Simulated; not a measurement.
# A breaking trace: H2, between Ni (111) faces with pyramids, part 4 of 7

When does the contact break, and what does it conduct before?

DFT PBE, plane waves, PAW; relaxation of a junction, electrodes held but for their tips (the session's first sound run).

So far, conductance of the junction (G₀): step 3 (transmission between the leads, displacement 0 Å) 0.843; step 5 (other starting moments, displacement 0.3 Å) 0.791.

## (7) Transmission, displacement 0.6 Å

This step: DFT PBE, plane waves, PAW; transmission of a junction between electrodes.

The transmission is computed for this geometry in the same way.

File input.yaml:

```yaml
crystal:
  lattice:
    - [7.4670476093, 0.0, 0.0]
    - [3.7335238047, 6.4666529209, 0.0]
    - [0.0, 0.0, 22.5559383153]
  atoms:
    - { symbol: Ni, position: [0.722222222, 0.722222222, 0.0], spin: 0.67 }
    - { symbol: Ni, position: [0.722222222, 0.055555556, 0.0], spin: 0.67 }
    - { symbol: Ni, position: [0.722222222, 0.388888889, 0.0], spin: 0.67 }
    - { symbol: Ni, position: [0.055555556, 0.722222222, 0.0], spin: 0.67 }
    - { symbol: Ni, position: [0.0555555557, 0.0555555557, 0.0], spin: 0.67 }
    - { symbol: Ni, position: [0.0555555557, 0.3888888887, 0.0], spin: 0.67 }
    - { symbol: Ni, position: [0.388888889, 0.722222222, 0.0], spin: 0.67 }
    - { symbol: Ni, position: [0.3888888887, 0.0555555557, 0.0], spin: 0.67 }
    - { symbol: Ni, position: [0.388888889, 0.388888889, 0.0], spin: 0.67 }
    - { symbol: Ni, position: [0.8333333333, 0.8333333333, 0.090099242], spin: 0.67 }
    - { symbol: Ni, position: [0.833333333, 0.166666667, 0.090099242], spin: 0.67 }
    - { symbol: Ni, position: [0.833333333, 0.5, 0.090099242], spin: 0.67 }
    - { symbol: Ni, position: [0.166666667, 0.833333333, 0.090099242], spin: 0.67 }
    - { symbol: Ni, position: [0.1666666667, 0.1666666667, 0.090099242], spin: 0.67 }
    - { symbol: Ni, position: [0.166666667, 0.5, 0.090099242], spin: 0.67 }
    - { symbol: Ni, position: [0.5, 0.833333333, 0.090099242], spin: 0.67 }
    - { symbol: Ni, position: [0.5, 0.166666667, 0.090099242], spin: 0.67 }
    - { symbol: Ni, position: [0.5, 0.5, 0.090099242], spin: 0.67 }
    - { symbol: Ni, position: [0.9444444443, 0.9444444443, 0.180198484], spin: 0.67 }
    - { symbol: Ni, position: [0.944444444, 0.277777778, 0.180198484], spin: 0.67 }
    - { symbol: Ni, position: [0.9444444443, 0.6111111113, 0.180198484], spin: 0.67 }
    - { symbol: Ni, position: [0.277777778, 0.944444444, 0.180198484], spin: 0.67 }
    - { symbol: Ni, position: [0.277777778, 0.277777778, 0.180198484], spin: 0.67 }
    - { symbol: Ni, position: [0.277777778, 0.611111111, 0.180198484], spin: 0.67 }
    - { symbol: Ni, position: [0.6111111113, 0.9444444443, 0.180198484], spin: 0.67 }
    - { symbol: Ni, position: [0.611111111, 0.277777778, 0.180198484], spin: 0.67 }
    - { symbol: Ni, position: [0.611111111, 0.611111111, 0.180198484], spin: 0.67 }
    - { symbol: Ni, position: [0.3935623968, 0.3935623968, 0.2659047425], spin: 0.9 }
    - { symbol: Ni, position: [0.7128752064, 0.3935623968, 0.2659047425], spin: 0.9 }
    - { symbol: Ni, position: [0.3935623968, 0.7128752064, 0.2659047425], spin: 0.9 }
    - { symbol: Ni, position: [0.5, 0.5, 0.3500514367], spin: 0.75 }
    - { symbol: H, position: [0.5, 0.5, 0.4363324545] }
    - { symbol: H, position: [0.5, 0.5, 0.4735683035] }
    - { symbol: Ni, position: [0.5, 0.5, 0.5598493213], spin: 0.75 }
    - { symbol: Ni, position: [0.6064376032, 0.6064376032, 0.6439960155], spin: 0.9 }
    - { symbol: Ni, position: [0.2871247936, 0.6064376032, 0.6439960155], spin: 0.9 }
    - { symbol: Ni, position: [0.6064376032, 0.2871247936, 0.6439960155], spin: 0.9 }
    - { symbol: Ni, position: [0.388888889, 0.388888889, 0.729702274], spin: 0.67 }
    - { symbol: Ni, position: [0.388888889, 0.722222222, 0.729702274], spin: 0.67 }
    - { symbol: Ni, position: [0.3888888887, 0.0555555557, 0.729702274], spin: 0.67 }
    - { symbol: Ni, position: [0.722222222, 0.388888889, 0.729702274], spin: 0.67 }
    - { symbol: Ni, position: [0.722222222, 0.722222222, 0.729702274], spin: 0.67 }
    - { symbol: Ni, position: [0.722222222, 0.055555556, 0.729702274], spin: 0.67 }
    - { symbol: Ni, position: [0.0555555557, 0.3888888887, 0.729702274], spin: 0.67 }
    - { symbol: Ni, position: [0.055555556, 0.722222222, 0.729702274], spin: 0.67 }
    - { symbol: Ni, position: [0.0555555557, 0.0555555557, 0.729702274], spin: 0.67 }
    - { symbol: Ni, position: [0.5, 0.5, 0.819801516], spin: 0.67 }
    - { symbol: Ni, position: [0.5, 0.833333333, 0.819801516], spin: 0.67 }
    - { symbol: Ni, position: [0.5, 0.166666667, 0.819801516], spin: 0.67 }
    - { symbol: Ni, position: [0.833333333, 0.5, 0.819801516], spin: 0.67 }
    - { symbol: Ni, position: [0.8333333333, 0.8333333333, 0.819801516], spin: 0.67 }
    - { symbol: Ni, position: [0.833333333, 0.166666667, 0.819801516], spin: 0.67 }
    - { symbol: Ni, position: [0.166666667, 0.5, 0.819801516], spin: 0.67 }
    - { symbol: Ni, position: [0.166666667, 0.833333333, 0.819801516], spin: 0.67 }
    - { symbol: Ni, position: [0.1666666667, 0.1666666667, 0.819801516], spin: 0.67 }
    - { symbol: Ni, position: [0.611111111, 0.611111111, 0.909900758], spin: 0.67 }
    - { symbol: Ni, position: [0.6111111113, 0.9444444443, 0.909900758], spin: 0.67 }
    - { symbol: Ni, position: [0.611111111, 0.277777778, 0.909900758], spin: 0.67 }
    - { symbol: Ni, position: [0.9444444443, 0.6111111113, 0.909900758], spin: 0.67 }
    - { symbol: Ni, position: [0.9444444443, 0.9444444443, 0.909900758], spin: 0.67 }
    - { symbol: Ni, position: [0.944444444, 0.277777778, 0.909900758], spin: 0.67 }
    - { symbol: Ni, position: [0.277777778, 0.611111111, 0.909900758], spin: 0.67 }
    - { symbol: Ni, position: [0.277777778, 0.944444444, 0.909900758], spin: 0.67 }
    - { symbol: Ni, position: [0.277777778, 0.277777778, 0.909900758], spin: 0.67 }
magnetization:
  spin_polarized: true
kpoints:
  mp_grid: { grid: [4, 4, 1] }
scf:
  occupations: { method: fermi_dirac, width: 0.1 }
hamiltonian:
  xc: pbe
output:
  transmission:
    leads: [[55, 0]]
    e_range: [-0.42, 0.42]
    de: 0.035
    kmesh: [4, 4]
  write_potential: true
  write_density: true
  volumetric_format: npy
```

Run with:

```console
$ dft run input.yaml --threads 16 --pin off --max-ram 61440MiB --backend cuda --events-out ev --progress --plain --runs-dir out --max-vram 78GiB
```

Numbers of over 12 decimals in the logs are rounded to 6 here.

Output:

```text
[...]
Crystal: 64 atoms, lattice volume = 1089.154 Å³
Basis set: ecut = 420 eV, 21315 PW (Γ)
Bands: 697, of which v1, the nominal top of the filled ones, is band 559 counted from 1 (558 counted from 0)
Symmetry: 12 space group operations
[...]
k-points: 4 of 16
[...]
Starting moments: Σ|m| = 43.08 μB on 62 of 64 sites
[...]
SCF converged after 36 iterations
[...]
--- Transmission ---
  basis      : 421 plane waves across, 34 finite elements along
  points     : 4, standing for a mesh of 4 x 4
  on the GPU : 4 up, 4 down of these points
[...]
filled         : 5.5 meV under the level at which it is neutral
    channels       : 5.812500e0 up, 1.400000e1 down
[...]
junction   : crystal 0 to crystal 0, -0.33 to 20.20 Å
    transmission   : 5.868219e-1 up, 7.393201e-1 down
[...]
resistance     : 8.6006e-3 Ω µm² beyond half of each lead's own
```

The job ended after 2.8 min (1 × NVIDIA GB200 with 16 threads of Arm Neoverse V2, shared host; peak memory 5.5 GiB).

The conductance is 0.671 G₀. The conductance is 0.85 times that of the last run that gave one. The lead's Hamiltonian steps by 16.6 meV, which the program lets pass, though it counts in the error estimate. The largest term of the program's error estimate is 44 %, from band edges of the leads and from resonances.

## (8) Relaxation of the scattering region, displacement 0.9 Å

This step: DFT PBE, plane waves, PAW; relaxation of a junction, electrodes held but for their tips.

The electrodes are moved to a displacement of 0.9 Å, starting from the last relaxed geometry, with the added length put in thirds behind each tip atom and into one gap between the tips; the free atoms then relax.

The cell differs from the one that the last finished run ended in (c 22.556 → 22.856 Å).

File input.yaml:

```yaml
crystal:
  lattice:
    - [7.4670476093, 0.0, 0.0]
    - [3.7335238047, 6.4666529209, 0.0]
    - [0.0, 0.0, 22.8559383153]
  atoms:
    - { symbol: Ni, position: [0.722222222, 0.722222222, 0.0], spin: 0.66 }
    - { symbol: Ni, position: [0.722222222, 0.055555556, 0.0], spin: 0.66 }
    - { symbol: Ni, position: [0.722222222, 0.388888889, 0.0], spin: 0.66 }
    - { symbol: Ni, position: [0.055555556, 0.722222222, 0.0], spin: 0.66 }
    - { symbol: Ni, position: [0.055555556, 0.055555556, 0.0], spin: 0.64 }
    - { symbol: Ni, position: [0.055555556, 0.388888889, 0.0], spin: 0.64 }
    - { symbol: Ni, position: [0.388888889, 0.722222222, 0.0], spin: 0.66 }
    - { symbol: Ni, position: [0.388888889, 0.055555556, 0.0], spin: 0.64 }
    - { symbol: Ni, position: [0.388888889, 0.388888889, 0.0], spin: 0.66 }
    - { symbol: Ni, position: [0.833333333, 0.833333333, 0.088916627], spin: 0.68 }
    - { symbol: Ni, position: [0.833333333, 0.166666667, 0.088916627], spin: 0.67 }
    - { symbol: Ni, position: [0.833333333, 0.5, 0.088916627], spin: 0.67 }
    - { symbol: Ni, position: [0.166666667, 0.833333333, 0.088916627], spin: 0.67 }
    - { symbol: Ni, position: [0.166666667, 0.166666667, 0.088916627], spin: 0.64 }
    - { symbol: Ni, position: [0.166666667, 0.5, 0.088916627], spin: 0.67 }
    - { symbol: Ni, position: [0.5, 0.833333333, 0.088916627], spin: 0.67 }
    - { symbol: Ni, position: [0.5, 0.166666667, 0.088916627], spin: 0.67 }
    - { symbol: Ni, position: [0.5, 0.5, 0.088916627], spin: 0.69 }
    - { symbol: Ni, position: [0.944444444, 0.944444444, 0.177833254], spin: 0.73 }
    - { symbol: Ni, position: [0.944444444, 0.277777778, 0.177833254], spin: 0.67 }
    - { symbol: Ni, position: [0.944444444, 0.611111111, 0.177833254], spin: 0.73 }
    - { symbol: Ni, position: [0.277777778, 0.944444444, 0.177833254], spin: 0.67 }
    - { symbol: Ni, position: [0.277777778, 0.277777778, 0.177833254], spin: 0.67 }
    - { symbol: Ni, position: [0.277777778, 0.611111111, 0.177833254], spin: 0.68 }
    - { symbol: Ni, position: [0.611111111, 0.944444444, 0.177833254], spin: 0.73 }
    - { symbol: Ni, position: [0.611111111, 0.277777778, 0.177833254], spin: 0.68 }
    - { symbol: Ni, position: [0.611111111, 0.611111111, 0.177833254], spin: 0.68 }
    - { symbol: Ni, position: [0.393562397, 0.393562397, 0.262414559], spin: 0.9 }
    - { symbol: Ni, position: [0.712875206, 0.393562397, 0.262414559], spin: 0.9 }
    - { symbol: Ni, position: [0.393562397, 0.712875206, 0.262414559], spin: 0.9 }
    - { symbol: Ni, position: [0.5, 0.5, 0.349832], spin: 0.75 }
    - { symbol: H, position: [0.5, 0.5, 0.43498052] }
    - { symbol: H, position: [0.5, 0.5, 0.476102853] }
    - { symbol: Ni, position: [0.5, 0.5, 0.561251373], spin: 0.75 }
    - { symbol: Ni, position: [0.606437603, 0.606437603, 0.648668814], spin: 0.9 }
    - { symbol: Ni, position: [0.287124794, 0.606437603, 0.648668814], spin: 0.9 }
    - { symbol: Ni, position: [0.606437603, 0.287124794, 0.648668814], spin: 0.9 }
    - { symbol: Ni, position: [0.388888889, 0.388888889, 0.733250119], spin: 0.68 }
    - { symbol: Ni, position: [0.388888889, 0.722222222, 0.733250119], spin: 0.68 }
    - { symbol: Ni, position: [0.388888889, 0.055555556, 0.733250119], spin: 0.73 }
    - { symbol: Ni, position: [0.722222222, 0.388888889, 0.733250119], spin: 0.68 }
    - { symbol: Ni, position: [0.722222222, 0.722222222, 0.733250119], spin: 0.67 }
    - { symbol: Ni, position: [0.722222222, 0.055555556, 0.733250119], spin: 0.67 }
    - { symbol: Ni, position: [0.055555556, 0.388888889, 0.733250119], spin: 0.73 }
    - { symbol: Ni, position: [0.055555556, 0.722222222, 0.733250119], spin: 0.67 }
    - { symbol: Ni, position: [0.055555556, 0.055555556, 0.733250119], spin: 0.73 }
    - { symbol: Ni, position: [0.5, 0.5, 0.822166746], spin: 0.69 }
    - { symbol: Ni, position: [0.5, 0.833333333, 0.822166746], spin: 0.67 }
    - { symbol: Ni, position: [0.5, 0.166666667, 0.822166746], spin: 0.67 }
    - { symbol: Ni, position: [0.833333333, 0.5, 0.822166746], spin: 0.67 }
    - { symbol: Ni, position: [0.833333333, 0.833333333, 0.822166746], spin: 0.64 }
    - { symbol: Ni, position: [0.833333333, 0.166666667, 0.822166746], spin: 0.67 }
    - { symbol: Ni, position: [0.166666667, 0.5, 0.822166746], spin: 0.67 }
    - { symbol: Ni, position: [0.166666667, 0.833333333, 0.822166746], spin: 0.67 }
    - { symbol: Ni, position: [0.166666667, 0.166666667, 0.822166746], spin: 0.68 }
    - { symbol: Ni, position: [0.611111111, 0.611111111, 0.911083373], spin: 0.66 }
    - { symbol: Ni, position: [0.611111111, 0.944444444, 0.911083373], spin: 0.64 }
    - { symbol: Ni, position: [0.611111111, 0.277777778, 0.911083373], spin: 0.66 }
    - { symbol: Ni, position: [0.944444444, 0.611111111, 0.911083373], spin: 0.64 }
    - { symbol: Ni, position: [0.944444444, 0.944444444, 0.911083373], spin: 0.64 }
    - { symbol: Ni, position: [0.944444444, 0.277777778, 0.911083373], spin: 0.66 }
    - { symbol: Ni, position: [0.277777778, 0.611111111, 0.911083373], spin: 0.66 }
    - { symbol: Ni, position: [0.277777778, 0.944444444, 0.911083373], spin: 0.66 }
    - { symbol: Ni, position: [0.277777778, 0.277777778, 0.911083373], spin: 0.66 }
magnetization:
  spin_polarized: true
kpoints:
  mp_grid: { grid: [2, 2, 1] }
scf:
  occupations: { method: fermi_dirac, width: 0.1 }
hamiltonian:
  xc: pbe
relax:
  constraints:
    - { sites: [0, 1, 2, 3, 4, 5, 6, 7, 8, 9, 10, 11, 12, 13, 14, 15, 16, 17, 18, 19, 20, 21, 22, 23, 24, 25, 26, 37, 38, 39, 40, 41, 42, 43, 44, 45, 46, 47, 48, 49, 50, 51, 52, 53, 54, 55, 56, 57, 58, 59, 60, 61, 62, 63] }
  f_tol: 0.05
  max_steps: 45
```

Output:

```text
[...]
Crystal: 64 atoms, lattice volume = 1103.640 Å³
Basis set: ecut = 420 eV, 21593 PW (Γ), exchange–correlation on 100×100×320 points (8 copies of the dense FFT grid, shifted against one another)
Bands: 697, of which v1, the nominal top of the filled ones, is band 559 counted from 1 (558 counted from 0)
Symmetry: 12 space group operations
[...]
k-points: 2 of 4
[...]
Starting moments: Σ|m| = 43.2 μB on 62 of 64 sites
[...]
- { symbol: Ni, position: [0.388889, 0.388889, 0.0] }
    - { symbol: Ni, position: [0.833333, 0.833333, 0.088917] }
    - { symbol: Ni, position: [0.833333333, 0.166666667, 0.088917] }
[...]
- { symbol: H, position: [0.5, 0.500000, 0.437883] }
    - { symbol: H, position: [0.5, 0.500000, 0.473201] }
[...]
- { symbol: Ni, position: [0.944444444, 0.277778, 0.911083] }
    - { symbol: Ni, position: [0.277778, 0.611111, 0.911083] }
    - { symbol: Ni, position: [0.277778, 0.944444, 0.911083] }
    - { symbol: Ni, position: [0.277778, 0.277778, 0.911083] }
[key lines of the parts left out:]
SCF converged after 10 iterations
```

Elapsed: 49 s, on 1 × NVIDIA GB200 with 16 threads; peak memory 1.9 GiB; 3.1 min of CPU time.

Step by step:

```
step  energy less that of the first step (eV)  largest force component (eV/Å)
   1                                   0.0000                          0.9432
   2                                  -0.0828                          0.5673
   3                                  -0.0511                          1.8259
   4                                  -0.1513                          0.3223
   5                                  -0.1557                          0.0136
   6                                  -0.1557                          0.0139
```

Relaxation step 3 was tried and not accepted.

The run keeps the 12 symmetry operations that it works with, so distortions that break them were not tested.

The atoms that moved most (Å):

```
atom     dx     dy      dz  length
Ni31  0.000  0.000  -0.114   0.114
Ni34  0.000  0.000   0.114   0.114
 H33  0.000  0.000  -0.066   0.066
 H32  0.000  0.000   0.066   0.066
```

The largest force component on a free atom ends at 0.014 eV/Å, under the limit of 0.05. The apex atoms end 5.06 Å apart, and their nearest bridge atoms lie at 2.13 Å (Ni–H) and 2.13 Å (Ni–H).

(Part 4 of 7 ends here.)

[Logs are printed without paths, hosts, clocks, repeated set-up lines and the standing remarks that a program may print on its own settings, such as how far it seeks lower states.]

[Hosts, paths, dates, database ids (printed as entryN), source tags and the programs' standing remarks are cut or masked in the printed files.]
